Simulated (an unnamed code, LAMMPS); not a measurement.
# A frame of liquid (Cs,K,Li)F from 1190 K, run at 900 K (82 atoms) in motion, part 3 of 3

Aim: follow a frame of liquid (Cs,K,Li)F from 1190 K, run at 900 K (82 atoms) for a short time with forces from DFT, then look at structure and electrons in the last frame.

unnamed code; Kohn-Sham DFT, revPBE, PAW (set soft_2), plane waves.

The cell: 15 Cs, 8 K, 18 Li and 41 F. The network of bonds at the start is that of the classical potential that made the cell. The cell was made at 1190 K but the dynamics is set to 900 K: the trajectory isn't one at 1190 K. The ion parameters were fitted for water, not for melts. Sampling is at Γ alone, for a cell whose shortest periodic width is 13 Å.

So far, density (g/cm³): step 5 (local order late in the run) 2.60.

## 6. Single point at the last frame

The last frame is solved again with fuller output, to read the electronic structure of a thermally displaced geometry.

input.yaml

```yaml
crystal:
  lattice:
    - [12.6958, 0.0, 0.0]
    - [0.0, 12.6958, 0.0]
    - [0.0, 0.0, 12.6958]
  atoms:
    - { symbol: Cs, position: [0.84682, 0.73499, 0.36319] }
    - { symbol: Cs, position: [0.10267, 0.14166, 0.45795] }
    - { symbol: Cs, position: [0.24723, 0.74433, 0.57066] }
    - { symbol: Cs, position: [0.49346, 0.77779, 0.85039] }
    - { symbol: Cs, position: [0.23208, 0.92675, 0.28627] }
    - { symbol: Cs, position: [0.27896, 0.70357, 0.06759] }
    - { symbol: Cs, position: [0.94068, 0.90366, 0.64628] }
    - { symbol: Cs, position: [0.10801, 0.96747, 0.90943] }
    - { symbol: Cs, position: [0.61014, 0.60664, 0.20558] }
    - { symbol: Cs, position: [0.67738, 0.02361, 0.45672] }
    - { symbol: Cs, position: [0.2244, 0.2979, 0.22684] }
    - { symbol: Cs, position: [0.6617, 0.34734, 0.47983] }
    - { symbol: Cs, position: [0.48332, 0.1356, 0.78019] }
    - { symbol: Cs, position: [0.98005, 0.45849, 0.35987] }
    - { symbol: Cs, position: [0.64307, 0.97066, 0.11778] }
    - { symbol: K, position: [0.74928, 0.36296, 0.06909] }
    - { symbol: K, position: [0.79434, 0.12007, 0.86879] }
    - { symbol: K, position: [0.95164, 0.58483, 0.08379] }
    - { symbol: K, position: [0.15647, 0.45051, 0.59057] }
    - { symbol: K, position: [0.61133, 0.74576, 0.56777] }
    - { symbol: K, position: [0.48632, 0.16866, 0.26707] }
    - { symbol: K, position: [0.06497, 0.28464, 0.85764] }
    - { symbol: K, position: [0.63887, 0.41191, 0.76434] }
    - { symbol: Li, position: [0.85481, 0.74024, 0.87047] }
    - { symbol: Li, position: [0.50467, 0.25958, 0.00461] }
    - { symbol: Li, position: [0.95932, 0.91823, 0.23684] }
    - { symbol: Li, position: [0.35693, 0.04012, 0.04338] }
    - { symbol: Li, position: [0.22318, 0.48403, 0.83855] }
    - { symbol: Li, position: [0.90622, 0.84363, 0.02163] }
    - { symbol: Li, position: [0.9475, 0.18388, 0.07542] }
    - { symbol: Li, position: [0.32504, 0.03652, 0.51403] }
    - { symbol: Li, position: [0.91807, 0.4854, 0.82884] }
    - { symbol: Li, position: [0.84188, 0.1941, 0.27788] }
    - { symbol: Li, position: [0.78925, 0.59487, 0.65597] }
    - { symbol: Li, position: [0.90968, 0.2768, 0.60016] }
    - { symbol: Li, position: [0.39423, 0.48256, 0.04932] }
    - { symbol: Li, position: [0.02788, 0.64974, 0.81952] }
    - { symbol: Li, position: [0.37862, 0.46452, 0.3756] }
    - { symbol: Li, position: [0.3766, 0.29526, 0.5451] }
    - { symbol: Li, position: [0.48201, 0.76881, 0.32085] }
    - { symbol: Li, position: [0.43737, 0.47461, 0.62942] }
    - { symbol: F, position: [0.46137, 0.58474, 0.98917] }
    - { symbol: F, position: [0.44383, 0.01216, 0.44578] }
    - { symbol: F, position: [0.98412, 0.29537, 0.17437] }
    - { symbol: F, position: [0.08243, 0.73189, 0.70535] }
    - { symbol: F, position: [0.26089, 0.48713, 0.15395] }
    - { symbol: F, position: [0.49603, 0.38534, 0.07235] }
    - { symbol: F, position: [0.43428, 0.85726, 0.20463] }
    - { symbol: F, position: [0.78972, 0.79931, 0.11684] }
    - { symbol: F, position: [0.8026, 0.50541, 0.2361] }
    - { symbol: F, position: [0.88513, 0.29418, 0.44733] }
    - { symbol: F, position: [0.01388, 0.85623, 0.10906] }
    - { symbol: F, position: [0.47764, 0.11673, 0.0163] }
    - { symbol: F, position: [0.43543, 0.6191, 0.34119] }
    - { symbol: F, position: [0.19921, 0.96969, 0.54309] }
    - { symbol: F, position: [0.59025, 0.94542, 0.67574] }
    - { symbol: F, position: [0.49522, 0.33335, 0.62996] }
    - { symbol: F, position: [0.02902, 0.88291, 0.35789] }
    - { symbol: F, position: [0.29179, 0.19685, 0.56298] }
    - { symbol: F, position: [0.69733, 0.18143, 0.31249] }
    - { symbol: F, position: [0.31932, 0.53406, 0.69391] }
    - { symbol: F, position: [0.04483, 0.30612, 0.62434] }
    - { symbol: F, position: [0.63043, 0.81405, 0.33412] }
    - { symbol: F, position: [0.88641, 0.42139, 0.9484] }
    - { symbol: F, position: [0.79535, 0.6029, 0.80323] }
    - { symbol: F, position: [0.37608, 0.4493, 0.50653] }
    - { symbol: F, position: [0.96696, 0.71862, 0.92983] }
    - { symbol: F, position: [0.42072, 0.32613, 0.33641] }
    - { symbol: F, position: [0.61154, 0.27728, 0.91764] }
    - { symbol: F, position: [0.13482, 0.57869, 0.44625] }
    - { symbol: F, position: [0.83859, 0.41563, 0.66339] }
    - { symbol: F, position: [0.92997, 0.05983, 0.26208] }
    - { symbol: F, position: [0.97705, 0.10412, 0.96089] }
    - { symbol: F, position: [0.25604, 0.07998, 0.13879] }
    - { symbol: F, position: [0.37426, 0.9459, 0.93322] }
    - { symbol: F, position: [0.26454, 0.38926, 0.9165] }
    - { symbol: F, position: [0.07635, 0.52063, 0.82908] }
    - { symbol: F, position: [0.83669, 0.87448, 0.89457] }
    - { symbol: F, position: [0.77449, 0.16502, 0.1033] }
    - { symbol: F, position: [0.8603, 0.10729, 0.66699] }
    - { symbol: F, position: [0.57226, 0.56029, 0.62977] }
    - { symbol: F, position: [0.80807, 0.71749, 0.5852] }
kpoints:
  mp_grid: { grid: [1, 1, 1] }
hamiltonian:
  xc: revpbe
scf:
  occupations: { method: fixed }
output:
  forces: true
  stress: true
  populations: true
  dos:
    method: { smearing: { sigma: 0.08 } }
    de: 0.1
    projected: { site_lists: { Cs: [Cs], F: [F], K: [K], Li: [Li] } }
  eigenvalues: true
  write_density: true
  write_potential: true
  volumetric_format: npy
  elf: true
```

Started as:

```
$ dft run input.yaml --threads 4 --pin off --max-ram 8192MiB --backend cpu --events-out ev --progress --plain --runs-dir out
```

Numbers of over 12 decimals in the logs are rounded to 6 here.

The log of the run:

```text
[...]
Crystal: 82 atoms, lattice volume = 2046.351 Å³
Basis set: ecut = 420 eV, 40099 PW (Γ), exchange–correlation on 180×180×180 points (8 copies of the dense FFT grid, shifted against one another)
Bands: 356, of which v1, the nominal top of the filled ones, is band 274 counted from 1 (273 counted from 0)
Symmetry: 1 space group operations
[...]
k-points: 1
[...]
SCF iter   1: F=—  HF=-134489.551341 eV  |F-HF|=—  |Δ(HF+E_count)|=         —  Δρ=3.46e-3  dr2=2.69e-1  ethr=1.77e-3  ⟨swp⟩=5.0  Hψ=1281  notcnv=0  defer=79
[...]
SCF iter   9: F=-134489.501668 eV  HF=-134489.501668 eV  |F-HF|=4.49e-8  |Δ(HF+E_count)|=   6.03e-7  Δρ=2.68e-6  dr2=9.86e-8  ethr=1.82e-11  ⟨swp⟩=22.0  Hψ=3436  notcnv=0
SCF 1 converged in 9 iterations: F = -134489.501668 eV  dr2 = 9.86e-8
[...]
WARN: The input density's exchange-correlation potential varies sharply where the density is thin. Do not read a vacuum level from v_tot or v_xc, or from such a field of the output density. On a cell that repeats whose density bears no net charge and no dipole along the vacuum's axis use v_es (v_loc + v_h of the components); [...]
SCF converged after 9 iterations
Free energy (F): -134489.501668 eV
[...]
Internal energy: -134489.501668 eV  (E = F + TS)
E sigma→0 (E₀):  -134489.501668 eV
Fermi energy:    0.674567 eV
[...]
--- Forces (eV/Å), atoms counted from 1 ---
  atom   1  Cs     0.18260739     0.06797214    -0.22998267
  atom   2  Cs    -0.86823954     0.14934294     0.02677307
  atom   3  Cs     0.00676304    -0.44665018    -0.28198561
  atom   4  Cs     0.24766481    -0.03891096    -0.08978038
  atom   5  Cs    -0.02789245    -0.25489055     0.12573603
  atom   6  Cs     0.09942363    -0.11224813     0.37122030
  atom   7  Cs     0.01411244    -0.11673591    -0.20130102
  atom   8  Cs     0.76239957    -0.79338972     0.01103012
  atom   9  Cs    -0.08593773    -0.16540920    -0.59915166
  atom  10  Cs    -0.05570169    -0.30960115     0.42937328
  atom  11  Cs    -0.26260504    -0.07579865    -0.52511793
  atom  12  Cs     0.10300907     0.23163111    -0.38328955
  atom  13  Cs    -0.14877771    -0.31743510    -0.21428307
  atom  14  Cs     0.02406976    -0.11663758    -0.27290891
[...]
atom  81  F      0.28277046     0.01288351     0.14341643
  atom  82  F     -0.13953684    -0.28724545    -0.05151367
  max |Σ_I F_I| component: 1.44e-4 eV/Å
--- Stress (GPa, compression-positive) ---
       -0.033995      -0.574925       0.179749
       -0.574932      -0.213844      -0.300942
        0.179751      -0.300938       0.258143
  P = ⅓ Tr σ = 0.0034 GPa (0.034 kbar)
--- Band table (eV) ---
[...]
--- Löwdin populations: 82 sites ---
  site symbol       q [e]
     0     Cs      8.0551
     1     Cs      8.0543
     2     Cs      8.0610
[...]
81      F      7.7928
  spilling = 0.006088 (of n_electrons = 548.000000)
```

Run time: 30 s. Hardware: 4 threads of Arm Neoverse V2, shared host; peak memory 2.4 GiB; 1.9 min of CPU time.

The program notes that the exchange-correlation potential is rough where the density is thin.

Numbers from this run:

```
free energy                                      : -134489.5017 eV
free energy per atom                             : -1640.1159 eV/atom
SCF cycles                                       : 9
pressure                                         : 0.003434 GPa
r.m.s. force component                           : 0.4297 eV/Å
longest force                                    : 1.891 eV/Å
Fermi energy                                     : 0.6746 eV
gap (highest filled to lowest empty level) : 4.011 eV
spilling of the projection                       : 0.006088
```

Length of the force by element:

| element | coordination | atoms | mean length of the force (eV/Å) | spread | least | most |
| --- | --- | --- | --- | --- | --- | --- |
| Cs | all | 15 | 0.477 | 0.240 | 0.233 | 1.10 |
| F | all | 41 | 0.680 | 0.276 | 0.201 | 1.51 |
| K | all | 8 | 0.502 | 0.195 | 0.284 | 0.896 |
| Li | all | 18 | 0.876 | 0.404 | 0.368 | 1.89 |

Löwdin charges by element (they lack the spilled electrons, 0.041 e an atom on average):

| element | coordination | atoms | mean charge (e) | spread | least | most |
| --- | --- | --- | --- | --- | --- | --- |
| Cs | all | 15 | 0.946 | 0.0085 | 0.930 | 0.959 |
| F | all | 41 | -0.784 | 0.0089 | -0.803 | -0.760 |
| K | all | 8 | 0.853 | 0.0101 | 0.835 | 0.871 |
| Li | all | 18 | 0.804 | 0.0133 | 0.786 | 0.831 |

States in the cell by windows of 1 eV, zero at the Fermi level; the larger projections on atomic orbitals stand beside the total:

| from (eV) | to (eV) | total | F p | Cs p | K p |
| --- | --- | --- | --- | --- | --- |
| -14 | -13 | 0.0 | 0.0 | 0.0 | 0.0 |
| -13 | -12 | 15.4 | 0.0 | 0.0 | 15.3 |
| -12 | -11 | 20.8 | 0.1 | 0.0 | 20.5 |
| -11 | -10 | 11.9 | 0.1 | 0.0 | 11.7 |
| -10 | -8 | 0.0 | 0.0 | 0.0 | 0.0 |
| -8 | -7 | 16.2 | 0.3 | 15.7 | 0.0 |
| -7 | -6 | 65.8 | 1.7 | 63.4 | 0.0 |
| -6 | -5 | 8.0 | 0.2 | 7.7 | 0.0 |
| -5 | -4 | 0.0 | 0.0 | 0.0 | 0.0 |
| -4 | -3 | 10.0 | 9.6 | 0.0 | 0.0 |
| -3 | -2 | 31.5 | 30.0 | 0.3 | 0.1 |
| -2 | -1 | 127.0 | 122.1 | 1.1 | 0.1 |
| -1 | 0 | 76.7 | 74.2 | 0.8 | 0.1 |
| 0 | 1 | 0.9 | 0.9 | 0.0 | 0.0 |
| 1 | 3 | 0.0 | 0.0 | 0.0 | 0.0 |
| 3 | 4 | 1.3 | 0.0 | 0.0 | 0.0 |
| 4 | 5 | 5.8 | 0.2 | 0.1 | 0.0 |

The curve was stored every 0.100 eV, coarse against its broadening of 0.08 eV, so these counts are rough.

With fixed occupations the program's Fermi level is the highest filled level; weight inside the gap is the broadening of levels at its edges.

Between -26 and -14 eV lie 112 more states.

The stored curve holds about 496 of the 548 electrons; the rest, give or take the few that broadening carries across the Fermi level, lie in deeper levels below its range.

The levels nearest the highest filled one (over half full), pooled over k-points and spins:

| level less the highest filled one (eV) | occupation |
| --- | --- |
| -0.220 | 2 |
| -0.151 | 2 |
| -0.144 | 2 |
| -0.103 | 2 |
| -0.03 | 2 |
| 0 | 2 |
| 4.01 | 0 |
| 4.82 | 0 |
| 4.91 | 0 |
| 5.02 | 0 |
| 5.22 | 0 |
| 5.45 | 0 |

Electrostatic potential energy in the bc plane at fractional x = 0.493, with atoms of Cs and K and Li and F within 0.2 Å of it. With pseudopotentials it is smooth inside the atoms' cores, unlike the true potential.

Ten even steps from '0' (-25 eV) to '9' (8 eV), each cell a mean:
```
999645874237999999982049998878889999
999999988888999999999899875334688999
998877788899999999999999741010268999
886311257899999999999998720111058899
873011116889999999999998751000268999
872011115899999999999999876445789999
986211247899999988999999988888899999
998766788985479888899999988888999999
999888899940007876789999988888999999
999999999972138887899999988888999999
999999999999999999999999988888899999
999999999999999999999999988888999999
679999999999999999999999998888999999
579999999999999999999999998888999998
999998889999999999999999988778899999
999876568999999999999978984115899999
998730004899999999999989874004899999
988600002789999999999999887668999999
988741015899999999988888888999889999
988877678899999999988888889999989999
999998888999998999998888899999999999
999999998899500399999999999999999999
998424886568400289999999999999999999
996000672016877999983159999888999999
```
Columns run along b (12.7 Å; values clipped at the 3rd and 97th percentile), rows up along c (12.7 Å). Atoms in or near the plane, at fractional coordinates: Cs at (0.78, 0.85), Cs at (0.14, 0.78), K at (0.17, 0.27), Li at (0.26, 0.00), Li at (0.77, 0.32), F at (0.39, 0.07), F at (0.12, 0.02), F at (0.33, 0.63).

Valence density in the bc plane at fractional x = 0.493, with atoms of Cs and K and Li and F within 0.2 Å of it. It is the smooth field of the valence electrons, not physical close to the nuclei.

Ten steps, logarithmic in the rise over the least value, from '0' (0 e/Å³) to '9' (10 e/Å³), each cell a mean:
```
013565313641011000147763101111000000
001122100000000000023431123444210000
001122110000000000000001235545431000
013444432000000000000000245324531000
024544543100000000000000134555421000
124543543100000000000000013333210000
013455432111110000000000000110000000
001223211136652100111100000000000111
000000000269984211122210000000000000
000000000257863101112110000000000000
000000000023321000000000000000000000
221000000000000000000000000000000001
543100000000000000000000000000000024
553100000000000000000000000000000024
321000000011110000001232100000000012
000123331123321000012454213763000000
000256764222210000001343213774000000
001367875211100000001121100221221000
000246664100000000001111000013443100
000012321000000000001111000012443100
000000000001244310000000000001111000
001222100013689731000000000000000000
013676312333699741123321000000000000
025898526873355321146763100000000000
```
Columns run along b (12.7 Å), rows up along c (12.7 Å). Atoms in or near the plane, at fractional coordinates: Cs at (0.78, 0.85), Cs at (0.14, 0.78), K at (0.17, 0.27), Li at (0.26, 0.00), Li at (0.77, 0.32), F at (0.39, 0.07), F at (0.12, 0.02), F at (0.33, 0.63).

Mean Löwdin charges: Cs +0.95, F -0.78, K +0.85, Li +0.80 e (they miss 0.61 % of the electrons, so they add up to more than the cell's charge).

Local excerpt of 13 atoms (numbers count through the whole input) about F80, picked at random; x, y, z are measured from there.

| atom | x | y | z | distance (Å) | Löwdin charge (e) | Fx | Fy | Fz (eV/Å) |
| --- | --- | --- | --- | --- | --- | --- | --- | --- |
| F80 | 0.00 | 0.00 | 0.00 | 0.00 | -0.79 | 0.07 | 0.63 | 0.04 |
| Li35 | 0.63 | 2.15 | -0.85 | 2.40 | 0.79 | -0.29 | 0.27 | -0.16 |
| K17 | -0.84 | 0.16 | 2.56 | 2.70 | 0.85 | -0.20 | -0.20 | 0.01 |
| Cs7 | 1.02 | -2.59 | -0.26 | 2.79 | 0.93 | 0.01 | -0.12 | -0.20 |
| F62 | 2.34 | 2.52 | -0.54 | 3.49 | -0.79 | -0.06 | -0.72 | 0.53 |
| F51 | 0.32 | 2.37 | -2.79 | 3.68 | -0.78 | -0.17 | -0.67 | 0.29 |
| Cs10 | -2.32 | -1.06 | -2.67 | 3.69 | 0.94 | -0.06 | -0.31 | 0.43 |
| F71 | -0.28 | 3.91 | -0.05 | 3.92 | -0.76 | -0.23 | 0.25 | 0.23 |
| F56 | -3.43 | -2.06 | 0.11 | 4.00 | -0.80 | -0.11 | -0.34 | 0.08 |
| F73 | 1.48 | -0.04 | 3.73 | 4.02 | -0.79 | -0.25 | 1.20 | -0.07 |
| Cs2 | 3.08 | 0.44 | -2.65 | 4.09 | 0.95 | -0.87 | 0.15 | 0.03 |
| F78 | -0.30 | -2.96 | 2.89 | 4.14 | -0.78 | -0.05 | 0.57 | -0.21 |
| K22 | 2.60 | 2.25 | 2.42 | 4.20 | 0.87 | 0.18 | 0.28 | -0.04 |

## 7. Summary of results

| Property | Result |
| --- | --- |
| mean temperature, second half | 826.8 K |
| temperature swing, second half | 77.29 K |
| slope of the conserved energy against time, by least squares | -0.042 meV/atom/ps |
| free energy per atom | -1640.1159 eV/atom |
| pressure | 0.003434 GPa |
| r.m.s. force component | 0.4297 eV/Å |
| gap (highest filled to lowest empty level) | 4.011 eV |
| wall time of the 3 DFT runs | 33 min |

**Reading.** Over the second half of 210 fs the temperature averages 827 K with swings of 77 K r.m.s. The conserved energy stays within 0.055 meV/atom, peak to peak. The run spans 0.21 ps, too short for its means to be equilibrium values. Between filled and empty levels lie 4.01 eV (at Γ alone); a semilocal functional tends to put such gaps too low. In a disordered cell it changes from sample to sample and from frame to frame.

**Limits.** The pressure of a single frame lacks the kinetic term, about 0.46 GPa here.

[Logs are printed without paths, hosts, clocks, repeated set-up lines and the standing remarks that a program may print on its own settings, such as how far it seeks lower states.]

[Hosts, paths, dates, database ids (printed as entryN), source tags and the programs' standing remarks are cut or masked in the printed files.]
